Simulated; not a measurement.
## Simulated STM of Cr(100)-p(2x2)-C, hollow site

What would an STM show on Cr(100)-p(2x2)-C, hollow site at several biases?

Calculated with an electronic-structure code; plane-wave DFT, PBE-D3(BJ), built-in PAW, in the first sound run; inputs show where later runs differ.

**1. The structure**

The cell holds 21 atoms: 20 Cr and 1 C. Its edges and angles: a = 5.760 Å, b = 5.760 Å, c = 23.573 Å, α = 90.0°, β = 90.0°, γ = 90.0°. Vacuum lies along c.

**2. Relaxation**

The structure is relaxed first, because levels and dipoles at a surface follow the positions of the outer atoms.

Contents of input.yaml:

```yaml
crystal:
  lattice:
    - [5.76, 0.0, 0.0]
    - [0.0, 5.76, 0.0]
    - [0.0, 0.0, 23.5725269226]
  atoms:
    - { symbol: Cr, position: [0.0, 0.0, 0.3605892583], spin: 2.0 }
    - { symbol: Cr, position: [0.0, 0.5, 0.3605892583], spin: 2.0 }
    - { symbol: Cr, position: [0.5, 0.0, 0.3605892583], spin: 2.0 }
    - { symbol: Cr, position: [0.5, 0.5, 0.3605892583], spin: 2.0 }
    - { symbol: Cr, position: [0.25, 0.25, 0.4216773209], spin: -2.0 }
    - { symbol: Cr, position: [0.25, 0.75, 0.4216773209], spin: -2.0 }
    - { symbol: Cr, position: [0.75, 0.25, 0.4216773209], spin: -2.0 }
    - { symbol: Cr, position: [0.75, 0.75, 0.4216773209], spin: -2.0 }
    - { symbol: Cr, position: [0.0, 0.0, 0.4827653835], spin: 2.0 }
    - { symbol: Cr, position: [0.0, 0.5, 0.4827653835], spin: 2.0 }
    - { symbol: Cr, position: [0.5, 0.0, 0.4827653835], spin: 2.0 }
    - { symbol: Cr, position: [0.5, 0.5, 0.4827653835], spin: 2.0 }
    - { symbol: Cr, position: [0.25, 0.25, 0.5438534461], spin: -2.0 }
    - { symbol: Cr, position: [0.25, 0.75, 0.5438534461], spin: -2.0 }
    - { symbol: Cr, position: [0.75, 0.25, 0.5438534461], spin: -2.0 }
    - { symbol: Cr, position: [0.75, 0.75, 0.5438534461], spin: -2.0 }
    - { symbol: Cr, position: [0.0, 0.0, 0.6049415087], spin: 2.0 }
    - { symbol: Cr, position: [0.0, 0.5, 0.6049415087], spin: 2.0 }
    - { symbol: Cr, position: [0.5, 0.0, 0.6049415087], spin: 2.0 }
    - { symbol: Cr, position: [0.5, 0.5, 0.6049415087], spin: 2.0 }
    - { symbol: C, position: [0.25, 0.25, 0.6394107417] }
magnetization:
  spin_polarized: true
kpoints:
  mp_grid: { grid: [5, 5, 1] }
hamiltonian:
  xc: pbe
  dispersion: d3bj
scf:
  occupations: { method: fermi_dirac, width: 0.1 }
  convergence: { dr2_threshold: 1.0e-08 }
efield:
  axis: 3
  dipole_correction: true
  ramp_position: 0.97
  ramp_width: 0.06
relax:
  f_tol: 0.015
  max_steps: 90
  constraints: [{ sites: [0, 1, 2, 3, 4, 5, 6, 7] }]
output:
  write_potential: true
  write_density: true
  volumetric_format: npy
```

The run is started by

```
$ dft run input.yaml --threads 4 --pin off --max-ram 12288MiB --backend cpu --events-out ev --progress --plain --runs-dir out
```

Numbers of over 12 decimals in the logs are rounded to 6 here.

The program printed:

```text
Engine: dft, aarch64-unknown-linux-gnu
Pseudopotentials: kind: paw
Pseudopotential: Cr, paw, valence charge 14, recommended cutoff 420 eV (normal), Cr.paw
Pseudopotential: C, paw, valence charge 4, recommended cutoff 420 eV (normal), C.paw
Functional definition: PBE
  parameter kappa = 0.804
  parameter beta = 0.066725
  exchange = pbe_x(kappa = kappa, mu = beta*pi^2/3)
  correlation = pbe_c(beta = beta)
Crystal: 21 atoms, lattice volume = 782.080 Å³
Basis set: ecut = 420 eV, 15363 PW (Γ), exchange–correlation on 80×80×320 points (8 copies of the dense FFT grid, shifted against one another)
Bands: 195, of which v1, the nominal top of the filled ones, is band 142 counted from 1 (141 counted from 0)
Symmetry: 8 space group operations
k-points: 6 of 25
Non-local potential: Cr, projectors of the file, l = 0: 3, l = 1: 2, l = 2: 3, l = 3: 1
Non-local potential: C, projectors of the file, l = 0: 2, l = 1: 2, l = 2: 1
PAW form: soft (Blöchl's): semilocal exchange-correlation on the pseudo side does not see the compensation charge
PAW one-centre angular grid: Cr, 590 points (default); XC on 64 Gauss nodes
PAW one-centre angular grid: C, 110 points (default); XC on 64 Gauss nodes
Initial density: superposition of atomic densities (neutral atoms: chi_scale 0, normalization atom)
Starting moments: Σ|m| = 40 μB on 20 of 21 sites
Initial wavefunctions: pseudopotential atomic-orbital guess
Functional: x = pbe(κ = 0.804, μ = 0.219515), c = pbe(β = 0.066725)
SCF iter   1: F=—  HF=-67839.182319 eV  |F-HF|=—  |Δ(HF+E_count)|=         —  Δρ=6.46e-2 (↑6.00e-2 ↓6.46e-2)  dr2=1.42e2  dr2_m=1.94e0  M=9.461 μB ∫|m|=31.149 μB  β_m=1.00  ethr=3.10e-3  p=-0.000 e·Å  D=-1.27e-7 V/Å  ΔV_dip=0.00 eV  dr2_dipole=5.01e0  V_vac-E_F(+/−)=6.40/6.40 eV  ⟨swp⟩=8.9  Hψ=11305  notcnv=0
Mixer restart at iter 1: flushing history
efield: sawtooth ramp at fractional position 0.9700 (set: `efield.ramp_position`, or a place that a band, a saddle search or an elastic batch's reference lends), width 0.0600; the density the first Hamiltonian is built on has a dipole p = -0.000 e·Å; the dipole correction subtracts the counter field D = -1.27e-7 V/Å, which shifts the + side's vacuum level by +0.00 eV against the − side's; the planar-averaged density in the ramp window peaks in size at 1.1e-6 e/Å³
preconditioner: auto → LDOS  [metal: Δε(μ)=0.018 eV  Ē_g=4.938 eV  σ=0.100 eV  W_gap=0.05  n_scr=148 (ndim 8)  ℏωp=14.8 eV  f_vac=0.595  D(μ)=13.56/eV (n_scr^D=84)]
spin=Collinear: LDOS preconditioning applied to the charge; magnetization (m = ρ↑ − ρ↓) channel mixes plain (no charge-response kernel on spin).
SCF iter   2: F=—  HF=-67802.172705 eV  |F-HF|=—  |Δ(HF+E_count)|=    3.70e1  Δρ=2.46e-2 (↑1.78e-2 ↓2.46e-2)  dr2=1.82e1  dr2_m=6.74e-1  M=10.231 μB ∫|m|=33.878 μB  β_m=0.35  ethr=3.10e-3  p=-0.110 e·Å  D=-2.53e-2 V/Å  ΔV_dip=0.60 eV  dr2_dipole=9.16e-1  V_vac-E_F(+/−)=5.68/5.08 eV  ⟨swp⟩=3.3  Hψ=6204  notcnv=0  defer=37
density mixer auto → msr1: a metal under ldos (density of states about μ 2.24 of a free-electron gas's, 148 screened modes)
SCF iter   3: F=—  HF=-67798.971651 eV  |F-HF|=—  |Δ(HF+E_count)|=    3.20e0  Δρ=1.48e-2 (↑1.27e-2 ↓1.48e-2)  dr2=1.33e0  dr2_m=9.30e-1  M=10.798 μB ∫|m|=34.822 μB  β_m=0.59  ethr=3.10e-3  p=-0.153 e·Å  D=-3.55e-2 V/Å  ΔV_dip=0.84 eV  dr2_dipole=3.32e-4  V_vac-E_F(+/−)=5.14/4.30 eV  ⟨swp⟩=3.3  Hψ=4107  notcnv=0  defer=7
SCF iter   4: F=—  HF=-67799.450966 eV  |F-HF|=—  |Δ(HF+E_count)|=   4.79e-1  Δρ=6.15e-3 (↑5.74e-3 ↓6.15e-3)  dr2=1.01e-1  dr2_m=2.25e-1  M=11.751 μB ∫|m|=35.615 μB  β_m=0.79  ethr=4.69e-4  p=-0.131 e·Å  D=-3.03e-2 V/Å  ΔV_dip=0.72 eV  dr2_dipole=1.59e-3  V_vac-E_F(+/−)=4.66/3.94 eV  ⟨swp⟩=3.3  Hψ=4145  notcnv=0  defer=7
SCF iter   5: F=—  HF=-67800.409700 eV  |F-HF|=—  |Δ(HF+E_count)|=         —  Δρ=1.64e-2 (↑1.64e-2 ↓1.31e-2)  dr2=1.62e-1  dr2_m=1.54e0  M=13.790 μB ∫|m|=39.572 μB  β_m=1.00  ethr=3.56e-5  p=-0.132 e·Å  D=-3.06e-2 V/Å  ΔV_dip=0.72 eV  dr2_dipole=7.97e-4  V_vac-E_F(+/−)=4.57/3.85 eV  ⟨swp⟩=3.2  Hψ=5617  notcnv=0  defer=5  κ⁻¹=1.5e-3(r=3)
SCF iter   6: F=—  HF=-67800.130325 eV  |F-HF|=—  |Δ(HF+E_count)|=   2.79e-1  Δρ=4.55e-3 (↑4.55e-3 ↓3.77e-3)  dr2=3.04e-1  dr2_m=4.53e-2  M=13.816 μB ∫|m|=40.244 μB  β_m=0.79  ethr=1.76e-5  p=-0.138 e·Å  D=-3.20e-2 V/Å  ΔV_dip=0.75 eV  dr2_dipole=8.52e-5  V_vac-E_F(+/−)=4.55/3.80 eV  ⟨swp⟩=3.2  Hψ=5849  notcnv=0  defer=7
SCF iter   7: F=—  HF=-67800.069692 eV  |F-HF|=—  |Δ(HF+E_count)|=   6.06e-2  Δρ=2.91e-3 (↑2.91e-3 ↓1.19e-3)  dr2=8.46e-2  dr2_m=2.10e-2  M=13.866 μB ∫|m|=40.097 μB  β_m=0.61  ethr=1.76e-5  p=-0.127 e·Å  D=-2.93e-2 V/Å  ΔV_dip=0.69 eV  dr2_dipole=1.23e-2  V_vac-E_F(+/−)=4.50/3.81 eV  ⟨swp⟩=3.1  Hψ=5354  notcnv=0  defer=14
SCF iter   8: F=—  HF=-67800.048428 eV  |F-HF|=—  |Δ(HF+E_count)|=   2.13e-2  Δρ=5.05e-4 (↑3.49e-4 ↓5.05e-4)  dr2=6.54e-3  dr2_m=9.99e-4  M=13.849 μB ∫|m|=40.039 μB  β_m=0.67  ethr=1.76e-5  p=-0.134 e·Å  D=-3.10e-2 V/Å  ΔV_dip=0.73 eV  dr2_dipole=2.40e-3  V_vac-E_F(+/−)=4.50/3.77 eV  ⟨swp⟩=2.1  Hψ=4503  notcnv=0  defer=14
SCF iter   9: F=—  HF=-67800.048697 eV  |F-HF|=—  |Δ(HF+E_count)|=   2.69e-4  Δρ=3.86e-4 (↑3.86e-4 ↓3.08e-4)  dr2=1.45e-3  dr2_m=7.21e-4  M=13.866 μB ∫|m|=40.078 μB  β_m=0.73  ethr=2.30e-6  p=-0.138 e·Å  D=-3.19e-2 V/Å  ΔV_dip=0.75 eV  dr2_dipole=4.25e-4  V_vac-E_F(+/−)=4.49/3.74 eV  ⟨swp⟩=2.1  Hψ=3159  notcnv=0  defer=14
SCF iter  10: F=—  HF=-67800.048961 eV  |F-HF|=—  |Δ(HF+E_count)|=   2.64e-4  Δρ=2.56e-4 (↑2.56e-4 ↓1.61e-4)  dr2=3.76e-4  dr2_m=2.44e-4  M=13.883 μB ∫|m|=40.119 μB  β_m=0.69  ethr=5.10e-7  p=-0.142 e·Å  D=-3.29e-2 V/Å  ΔV_dip=0.78 eV  dr2_dipole=2.20e-7  V_vac-E_F(+/−)=4.49/3.72 eV  ⟨swp⟩=3.5  Hψ=4752  notcnv=0  defer=14
SCF iter  11: F=—  HF=-67800.048909 eV  |F-HF|=—  |Δ(HF+E_count)|=   5.16e-5  Δρ=1.13e-4 (↑9.48e-5 ↓1.13e-4)  dr2=1.99e-4  dr2_m=4.99e-5  M=13.893 μB ∫|m|=40.153 μB  β_m=0.63  ethr=1.32e-7  p=-0.145 e·Å  D=-3.35e-2 V/Å  ΔV_dip=0.79 eV  dr2_dipole=4.09e-5  V_vac-E_F(+/−)=4.49/3.70 eV  ⟨swp⟩=2.5  Hψ=4064  notcnv=0  defer=14
SCF iter  12: F=—  HF=-67800.048892 eV  |F-HF|=—  |Δ(HF+E_count)|=   1.67e-5  Δρ=3.80e-5 (↑1.79e-5 ↓3.80e-5)  dr2=1.57e-5  dr2_m=2.98e-6  M=13.888 μB ∫|m|=40.139 μB  β_m=0.64  ethr=7.00e-8  p=-0.144 e·Å  D=-3.32e-2 V/Å  ΔV_dip=0.78 eV  dr2_dipole=3.52e-7  V_vac-E_F(+/−)=4.49/3.71 eV  ⟨swp⟩=2.0  Hψ=3149  notcnv=0  defer=14
[...]
SCF iter   7: F=—  HF=-67800.735388 eV  |F-HF|=—  |Δ(HF+E_count)|=   8.85e-8  Δρ=3.32e-6 (↑2.70e-6 ↓3.32e-6)  dr2=1.35e-7  dr2_m=3.39e-8  M=13.688 μB ∫|m|=38.066 μB  β_m=0.71  ethr=2.67e-11  p=-0.089 e·Å  D=-2.05e-2 V/Å  ΔV_dip=0.48 eV  dr2_dipole=4.19e-9  V_vac-E_F(+/−)=4.18/3.70 eV  ⟨swp⟩=3.1  Hψ=4742  notcnv=0  defer=20
SCF iter   8: F=—  HF=-67800.735388 eV  |F-HF|=—  |Δ(HF+E_count)|=   2.15e-8  Δρ=4.96e-7 (↑4.67e-7 ↓4.96e-7)  dr2=6.63e-9  dr2_m=2.16e-10  M=13.688 μB ∫|m|=38.066 μB  β_m=0.65  ethr=2.67e-11  p=-0.089 e·Å  D=-2.05e-2 V/Å  ΔV_dip=0.48 eV  dr2_dipole=1.50e-10  V_vac-E_F(+/−)=4.18/3.70 eV  ⟨swp⟩=2.2  Hψ=4487  notcnv=0  defer=20
SCF iter   9: F=—  HF=-67800.735388 eV  |F-HF|=—  |Δ(HF+E_count)|=   7.16e-9  Δρ=5.41e-7 (↑5.41e-7 ↓3.65e-7)  dr2=1.53e-8  dr2_m=8.92e-11  M=13.688 μB ∫|m|=38.066 μB  β_m=0.65  ethr=2.34e-12  p=-0.089 e·Å  D=-2.05e-2 V/Å  ΔV_dip=0.48 eV  dr2_dipole=1.55e-9  V_vac-E_F(+/−)=4.18/3.70 eV  ⟨swp⟩=3.0  Hψ=5058  notcnv=0  defer=20
SCF iter  10: F=-67800.735388 eV  HF=-67800.735388 eV  |F-HF|=2.44e-9  |Δ(HF+E_count)|=  2.91e-11  Δρ=2.00e-7 (↑2.00e-7 ↓1.68e-7)  dr2=2.44e-9  dr2_m=1.03e-11  M=13.688 μB ∫|m|=38.066 μB  ethr=2.34e-12  p=-0.089 e·Å  D=-2.05e-2 V/Å  ΔV_dip=0.48 eV  dr2_dipole=2.06e-10  V_vac-E_F(+/−)=4.18/3.70 eV  ⟨swp⟩=5.9  Hψ=10770  notcnv=0
SCF 5 converged in 10 iterations: F = -67800.735388 eV  dr2 = 2.44e-9
relax step   5: F+E_penalty+E_count = -67800.73538834 eV  Δ(F+E_penalty+E_count) = -1.412e-4 eV  max|allowed force component| = 4.758e-3 eV/Å  Δτ_max = 0.0025 Å  (10 SCF iters, accepted)
NSCF: frozen V_eff on 6 k-points
the band table was solved once a step of the walk had ended and its energy, with any forces and stress, was formed, with the checks that follow a solve (8572 applications of the Hamiltonian). They found nothing against the state; the energy, forces and stress were not computed again (output.eigenvalues in the input reference)
WARN: The output density's exchange-correlation potential varies sharply where the density is thin. Do not read a vacuum level from v_tot or v_xc, or from such a field of the output density. On a cell that repeats whose density bears no net charge and no dipole along the vacuum's axis use v_es (v_loc + v_h of the components); under efield.dipole_correction with no amplitude use v_es + v_field, which holds any externa [...]
SCF converged after 10 iterations
Magnetization: 13.6880 μB (148.8440 up, 135.1560 down)
Absolute magnetization: 38.0661 μB (∫|ρ↑−ρ↓|, with the PAW one-centre terms)
Spin contamination: 6.3761 ħ² per cell (⟨S²⟩ above its minimum at these occupations)
Per-site moments (μB) at R_I (Å): [(2.590026, 1.028838), (2.590026, 1.028838), (2.590026, 1.028838), (2.590026, 1.028838), (-1.495887, 1.028838), (-1.472431, 1.024820), (-1.472431, 1.024820), (-1.457987, 1.019767), (1.137108, 1.004099), (1.137108, 1.004099), (1.137108, 1.004099), (1.137108, 1.004099), (-0.983927, 0.848557), (-1.328643, 1.010337), (-1.328643, 1.010337), (-1.330489, 1.030648), (1.723057, 0.838226), (1.723057, 0.838226), (1.723057, 0.838226), (1.723057, 0.838226), (-0.181102, 0.838226)]
Free energy (F): -67800.735388 eV
Harris-Foulkes:  -67800.735388 eV  (|F-HF|=2.44e-9)
Internal energy: -67800.260343 eV  (E = F + TS)
E sigma→0 (E₀):  -67800.497866 eV
Entropy (-TS):   -0.475045 eV (-22.621 meV/atom)
Fermi energy:    3.213058 eV
Dipole field:    D = -0.020476 V/Å  (p = -0.088496 e·Å, saw-weighted, corrected)
Work function:   Φ+ = 4.1841 eV   Φ− = 3.7014 eV
Levels:          The Fermi level and band energies are counted from a zero that moves with the ramp; work functions are not
--- Per-component energies (eV) ---
  E_band       = -7373.740052
  E_kinetic    = 6932.694946
  E_local      = -444314.088341  (includes V_loc(G=0)·N_el)
  E_nonlocal   = 1635.280368
  E_hartree    = 218406.365516
  E_xc         = -2829.914208
  E_vxc        = -3606.617486  (∫ρ·V_xc dr)
  E_paw        = -24023.457782  (= ΣΔE_a)
  E_vpaw       = -4831.524317  (= ΣTr[D̂ρ^β])
  E_aug_tail   = 0.007424  (compensation charges beyond the density's cutoff)
  E_efield     = 0.000906  (sawtooth field / dipole correction)
  E_vefield    = -2.214505  (∫n·V_field dr)
  E_ewald      = 176399.627457
  E_disp       = -6.776629  (pairwise vdW)
  E_smearing   = -0.475045  (= −TS)
  E_closure    = -0.000000  (closes the sum)
  Σ components = -67800.735388   (vs F -67800.735388, Δ=0.00e0)
--- Forces (eV/Å), atoms counted from 1 ---
  atom   1  Cr     0.01436226     0.01436226     0.53153334
  atom   2  Cr     0.01436226    -0.01436226     0.53153334
  atom   3  Cr    -0.01436226     0.01436226     0.53153334
  atom   4  Cr    -0.01436226    -0.01436226     0.53153334
  atom   5  Cr     0.00000000     0.00000000    -0.83502281
  atom   6  Cr     0.00000000     0.00000000    -0.37339471
  atom   7  Cr     0.00000000     0.00000000    -0.37339471
  atom   8  Cr    -0.00000000     0.00000000    -0.54140921
  atom   9  Cr    -0.00053081    -0.00053081     0.00031031
  atom  10  Cr    -0.00053081     0.00053081     0.00031031
  atom  11  Cr     0.00053081    -0.00053081     0.00031031
  atom  12  Cr     0.00053081     0.00053081     0.00031031
  atom  13  Cr     0.00000000     0.00000000    -0.00219289
  atom  14  Cr     0.00000000     0.00000000    -0.00027061
  atom  15  Cr     0.00000000     0.00000000    -0.00027061
  atom  16  Cr     0.00000000     0.00000000     0.00370284
  atom  17  Cr     0.00035380     0.00035380    -0.00009762
  atom  18  Cr     0.00035380    -0.00035380    -0.00009762
  atom  19  Cr    -0.00035380     0.00035380    -0.00009762
  atom  20  Cr    -0.00035380    -0.00035380    -0.00009762
  atom  21  C      0.00000000     0.00000000    -0.00475818
  max |Σ_I F_I| component: 2.68e-5 eV/Å
--- Band table (eV; the first three rows and the last of 12) ---
  k-point 0 ↑: bands = [... 138 lower, 2.4758, 2.8651, 2.8689, 3.0092, 3.0589, 3.0641, 3.0916, 3.1162, ... 49 higher]
  k-point 1 ↑: bands = [... 138 lower, 2.6194, 2.6826, 2.7265, 2.8409, 2.8536, 2.9554, 3.0086, 3.0953, ... 49 higher]
  k-point 2 ↑: bands = [... 138 lower, 2.3857, 2.4914, 2.5396, 2.6196, 2.6237, 2.7545, 2.9237, 2.9720, ... 49 higher]
  k-point 5 ↓: bands = [... 138 lower, 4.0000, 4.0033, 4.0849, 4.1386, 4.1445, 4.1604, 4.1845, 4.2106, ... 49 higher]
--- Relaxed structure (5 steps of the walk, 5 accepted, 0 SCFs on fresh bases) ---
  F+E_penalty+E_count = -67800.73538834 eV   max|allowed force component| = 4.758e-3 eV/Å
  atoms:
    - { symbol: Cr, position: [0.0, 0.0, 0.360589] }
    - { symbol: Cr, position: [0.0, 0.5, 0.360589] }
    - { symbol: Cr, position: [0.5, 0.0, 0.360589] }
    - { symbol: Cr, position: [0.5, 0.5, 0.360589] }
    - { symbol: Cr, position: [0.25, 0.25, 0.4216773209] }
    - { symbol: Cr, position: [0.25, 0.750000, 0.4216773209] }
    - { symbol: Cr, position: [0.750000, 0.25, 0.4216773209] }
    - { symbol: Cr, position: [0.750000, 0.750000, 0.4216773209] }
    - { symbol: Cr, position: [-0.00183005, -0.00183005, 0.482043] }
    - { symbol: Cr, position: [-0.00183005, 0.501830, 0.482043] }
    - { symbol: Cr, position: [0.501830, -0.00183005, 0.482043] }
    - { symbol: Cr, position: [0.501830, 0.501830, 0.482043] }
    - { symbol: Cr, position: [0.25, 0.25, 0.537633] }
    - { symbol: Cr, position: [0.25, 0.750000, 0.544428] }
    - { symbol: Cr, position: [0.750000, 0.25, 0.544428] }
    - { symbol: Cr, position: [0.750000, 0.750000, 0.544333] }
    - { symbol: Cr, position: [0.00945171, 0.00945171, 0.602065] }
    - { symbol: Cr, position: [0.00945171, 0.490548, 0.602065] }
    - { symbol: Cr, position: [0.490548, 0.00945171, 0.602065] }
    - { symbol: Cr, position: [0.490548, 0.490548, 0.602065] }
    - { symbol: C, position: [0.25, 0.25, 0.624900] }
```

Run time: 9 min. Hardware: 4 threads of Arm Neoverse V1, shared host; peak memory 3.5 GiB; 34 min of CPU time.

Relaxation path:

```tsv
step	energy less that of the first step (eV)	largest force component (eV/Å)
1	0.0000	2.6987
2	-0.5697	1.2996
3	-0.6837	0.2652
4	-0.6864	0.0254
5	-0.6865	0.0048
```

Forces are held to the 8 operations that the run works with; a distortion that breaks them can't arise in this run.

The atoms that moved most (Å):

```tsv
atom	dx	dy	dz	length
C21	0.000	0.000	-0.342	0.342
Cr13	0.000	0.000	-0.147	0.147
Cr17	0.054	0.054	-0.068	0.103
Cr19	-0.054	0.054	-0.068	0.103
Cr18	0.054	-0.054	-0.068	0.103
Cr20	-0.054	-0.054	-0.068	0.103
Cr12	0.011	0.011	-0.017	0.023
Cr10	-0.011	0.011	-0.017	0.023
```

Numbers from this step:

```
energy at zero smearing        : -67800.4979 eV
total moment                   : 13.69 μB
work function, upper face      : 4.184 eV
work function, lower face      : 3.701 eV
dipole along the normal        : -0.08850 e·Å
step between the vacuum levels : 0.4826 eV
```

Site moment by atom:

```tsv
atom	site moment (μB)
Cr1	2.59
Cr2	2.59
Cr3	2.59
Cr4	2.59
Cr5	-1.50
Cr6	-1.47
Cr7	-1.47
Cr8	-1.46
Cr9	1.14
Cr10	1.14
Cr11	1.14
Cr12	1.14
Cr13	-0.98
Cr14	-1.33
Cr15	-1.33
Cr16	-1.33
Cr17	1.72
Cr18	1.72
Cr19	1.72
Cr20	1.72
C21	-0.18
```

The relaxation took 5 steps and lowered the energy by 0.69 eV; the largest force on the free atoms ends at 0.0048 eV/Å.

The work function of the upper face is 4.18 eV.

(Continued in part 2 of 3.)

[Logs are printed without paths, hosts, clocks, repeated set-up lines and the standing remarks that a program may print on its own settings, such as how far it seeks lower states.]

[Hosts, paths, dates, database ids (printed as entryN), source tags and the programs' standing remarks are cut or masked in the printed files.]
